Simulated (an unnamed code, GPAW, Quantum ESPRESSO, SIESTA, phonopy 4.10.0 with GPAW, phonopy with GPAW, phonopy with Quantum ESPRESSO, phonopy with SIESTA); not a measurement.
# ScBiSe3 (Pm-3m): frozen phonons in the unit cell, part 3 of 3

Aim: the zone-centre modes of ScBiSe3 (Pm-3m) from the forces on displaced atoms, in more than one program.

Quantum ESPRESSO 7.5; DFT PBE, plane waves, GBRV ultrasoft pseudopotentials (first level; the others are named where they enter).

So far, highest optical zone-centre mode (no LO-TO term) (cm⁻¹): step 5 (from forces to phonons, Quantum ESPRESSO PBE (own cell)) 290; step 8 (from forces to phonons, GPAW PBE (own cell)) 290.

The structure was built from a prototype and need not be the compound's stable phase.

## Step 11: Force constants by phonopy, GPAW PBE dzp

Level of this step: DFT PBE, scalar-relativistic, numerical atomic orbitals (dzp), GPAW PAW setups (phonopy 4.10.0 with GPAW).

File phonons.py:

```python
import numpy as np
import phonopy

ph = phonopy.load('phonopy_disp.yaml', produce_fc=False, is_nac=False)
f = np.load('forces.npy')
ph.forces = f - f.mean(axis=1, keepdims=True)
ph.produce_force_constants()
ph.symmetrize_force_constants()
ph.run_qpoints([[0, 0, 0]])
print('THz', np.round(ph.qpoints.frequencies[0], 3))
ph.set_irreps([0, 0, 0], degeneracy_tolerance=0.05)
ph.show_irreps()
```

Run with:

```bash
python phonons.py
```

The log of the run:

```text
THz [-3.887 -3.887 -3.887 -3.566 -3.566 -3.566 -1.746 -1.746 -1.746 -0.
  0.     0.     8.638  8.638  8.638]

-------------------------------
  Irreducible representations
-------------------------------
q-point: [0. 0. 0.]
Point group: m-3m
Point group at q-point: m-3m

Original rotation matrices:

     1         2         3         4         5         6
 --------  --------  --------  --------  --------  --------
  1  0  0  -1  0  0   0 -1  0   0  1  0  -1  0  0   1  0  0
  0  1  0   0 -1  0   1  0  0  -1  0  0   0 -1  0   0  1  0
  0  0  1   0  0 -1   0  0  1   0  0 -1   0  0  1   0  0 -1

     7         8         9        10        11        12
 --------  --------  --------  --------  --------  --------
[...]
13        14        15        16        17        18
 --------  --------  --------  --------  --------  --------
[...]
37        38        39        40        41        42
[...]
43        44        45        46        47        48
[...]
Transformation matrix:

 1.000  0.000  0.000
 0.000  1.000  0.000
[...]
C2        sgd       C3        S6        C4        S4
[...]
C3        S6        C2        sgd       C3        S6
[...]
C4        S4        C3        S6        C4        S4
[...]
C3        S6        C2        sgd       C3        S6
 --------  --------  --------  --------  --------  --------
[...]
C2        sgd       C3        S6        C4        S4
 --------  --------  --------  --------  --------  --------
[...]
0  0 -1   0  0  1   0  0 -1   0  0  1   0  0 -1   0  0  1
  0 -1  0   0  1  0  -1  0  0   1  0  0   0  1  0   0 -1  0

Character table:

  1 (  -3.887): T2u
    ( 3,   0.0) ( 3, 180.0) ( 1, 180.0) ( 1,   0.0) ( 1, 180.0) ( 1,   0.0)
    ( 1, 180.0) ( 1,   0.0) ( 1, 180.0) ( 1,   0.0) ( 1,   0.0) ( 1, 180.0)
    ( 1, 180.0) ( 1,   0.0) ( 1,   0.0) ( 1, 180.0) ( 0,   0.0) ( 0,   0.0)
[...]
4 (  -3.566): T1u
[...]
7 (  -1.746): T1u
[...]
10 (   0.000): T1u
[...]
13 (   8.638): T1u
[...]
( 0,   0.0) ( 0,   0.0) ( 1, 180.0) ( 1,   0.0) ( 0,   0.0) ( 0,   0.0)
    ( 1, 180.0) ( 1,   0.0) ( 0,   0.0) ( 0,   0.0) ( 1,   0.0) ( 1, 180.0)
```

Numbers from this step:

| Property | Result |
| --- | --- |
| highest optical zone-centre mode (no LO-TO term) | 288.1 cm⁻¹ |
| lowest optical zone-centre mode | -129.6 cm⁻¹ |

No LO-TO term; unit eigenvectors of the mass-weighted matrix. The modes at Γ (shares of kinetic energy by element, %) (negative means imaginary):

```
mode  frequency (cm⁻¹)  symmetry  Bi %  Sc %  Se %
   1            -129.6       T2u     0     0   100
   2            -129.6       T2u     0     0   100
   3            -129.6       T2u     0     0   100
   4            -119.0       T1u    23     8    69
   5            -119.0       T1u    23     8    69
   6            -119.0       T1u    23     8    69
   7             -58.2       T1u    34    31    35
   8             -58.2       T1u    34    31    35
   9             -58.2       T1u    34    31    35
  10               0.0       T1u    43     9    48
  11               0.0       T1u    43     9    48
  12               0.0       T1u    43     9    48
  13             288.1       T1u     0    52    48
  14             288.1       T1u     0    52    48
  15             288.1       T1u     0    52    48
```

The highest optical mode goes from 289.7 cm⁻¹ in the first level to 288.1 cm⁻¹ in the same cell.

## Step 12: The two compared: Quantum ESPRESSO PBE GBRV ultrasoft 40 (own cell) and GPAW PBE dzp

Numbers from this step:

```
root-mean-square difference : 22.12 cm⁻¹
largest difference          : 35.46 cm⁻¹
```

Optical modes, paired by symmetry label. Frequencies side by side, by row:

```
q (reciprocal lattice)  mode  Quantum ESPRESSO PBE GBRV ultrasoft 40 (own cell) (cm⁻¹)  GPAW PBE dzp (cm⁻¹)
                 0 0 0     1                                                    -104.4                 -119
                 0 0 0     2                                                    -104.4                 -119
                 0 0 0     3                                                    -104.4                 -119
                 0 0 0     4                                                    -94.18               -129.6
                 0 0 0     5                                                    -94.18               -129.6
                 0 0 0     6                                                    -94.18               -129.6
                 0 0 0     7                                                    -36.19               -58.24
                 0 0 0     8                                                    -36.19               -58.24
                 0 0 0     9                                                    -36.19               -58.24
                 0 0 0    13                                                     289.7                288.1
                 0 0 0    14                                                     289.7                288.1
                 0 0 0    15                                                     289.7                288.1
```

The largest difference on the solved modes is 35.5 cm⁻¹, 12 % of the first level's highest frequency, on a mode that goes from 94i to 130i cm⁻¹.

## Step 13: The ladder

Results are set side by side.

Optical modes at the zone centre, no LO-TO term. Levels:

```
                                            level  volume (Å³/atom)  highest (cm⁻¹)  median (cm⁻¹)  lowest optical (cm⁻¹)  imaginary modes
Quantum ESPRESSO PBE GBRV ultrasoft 40 (own cell)             27.19           289.7          -65.2                 -104.4                9
                          GPAW PBE 500 (own cell)             27.19             290          -65.1                 -104.6                9
                                     GPAW PBE dzp             27.19           288.1          -88.6                 -129.6                9
```

The highest mode spans 288.1 to 290.0 cm⁻¹ over the rows.

## Step 14: What came out

| Item | Value |
| --- | --- |
| space group after relaxation | Pm-3m |
| highest and lowest optical mode, Quantum ESPRESSO PBE GBRV ultrasoft 40 (own cell) | 290 and -104 cm⁻¹ |
| highest and lowest optical mode, GPAW PBE 500 (own cell) | 290 and -105 cm⁻¹ |
| highest and lowest optical mode, GPAW PBE dzp | 288 and -130 cm⁻¹ |
| highest optical zone-centre mode (no LO-TO term) (first level) | 289.7 cm⁻¹ |

In words: With Quantum ESPRESSO PBE the optical modes of ScBiSe3 at the zone centre run from 104i to 290 cm⁻¹, so the structure is a saddle point at this level. In the first level's cell, GPAW PBE dzp misses Quantum ESPRESSO PBE GBRV ultrasoft 40 by 7.6 % of its highest frequency (root mean square). Each in its own relaxed cell, GPAW PBE 500 misses Quantum ESPRESSO PBE GBRV ultrasoft 40 by 0.083 % of its highest frequency (root mean square). GPAW PBE 500 (own cell) and GPAW PBE dzp stand 7.6 % apart by the same measure. Imaginary modes count as negative numbers here; near zero a small change of the force constants moves a frequency far, so these shares overstate differences in soft modes and another measure could rank the levels otherwise. The forces of GPAW PBE dzp don't sum to zero, a ripple of the grid, which takes part in the differences above. Where modes are paired by rank, a crossing of modes can hide larger changes than these shares show. Run on this crystal but set aside and not shown: SIESTA PBE TZP (a faulty published potential; it missed the first level by 1.3 % in the root mean square). Every level has imaginary modes at the zone centre, so this structure is a saddle point. Left out of this account: PBE with numerical atomic orbitals (TZP), PseudoDojo NC converted to PSML, since a potential file or the pair correction is known to be faulty here. What is said of the levels holds for those shown. These are harmonic frequencies at zero temperature: anharmonic shifts and linewidths and thermal expansion are left out. Spin-orbit coupling is left out, which can matter for the heavy elements here. In a metal the frequencies hang on the k mesh and the smearing, most of all near Kohn anomalies. The structure is a hypothetical one, built on a prototype. The electrons are smeared by 0.1 eV in the forces, which acts like an electron temperature; in a metal or semimetal, modes can move by several per cent with it and with the k mesh.

Wall times in the study that this comes from, which may hold more runs than are used here (PBE, ScBiSe3, 5 atoms), on shared hosts:

| program | run | k-mesh | cutoff | basis | supercell | hardware | wall time |
| --- | --- | --- | --- | --- | --- | --- | --- |
| unnamed code | SCF | 4×4×4 | 420 eV | – | – | 4 threads of Arm Neoverse V2 | 1.2 s |

[Host names and launcher messages were left out of these logs when they were recorded.]

[Logs are printed without paths, hosts, clocks, repeated set-up lines and the standing remarks that a program may print on its own settings, such as how far it seeks lower states.]

[Hosts, paths, dates, database ids (printed as entryN), source tags and the programs' standing remarks are cut or masked in the printed files.]
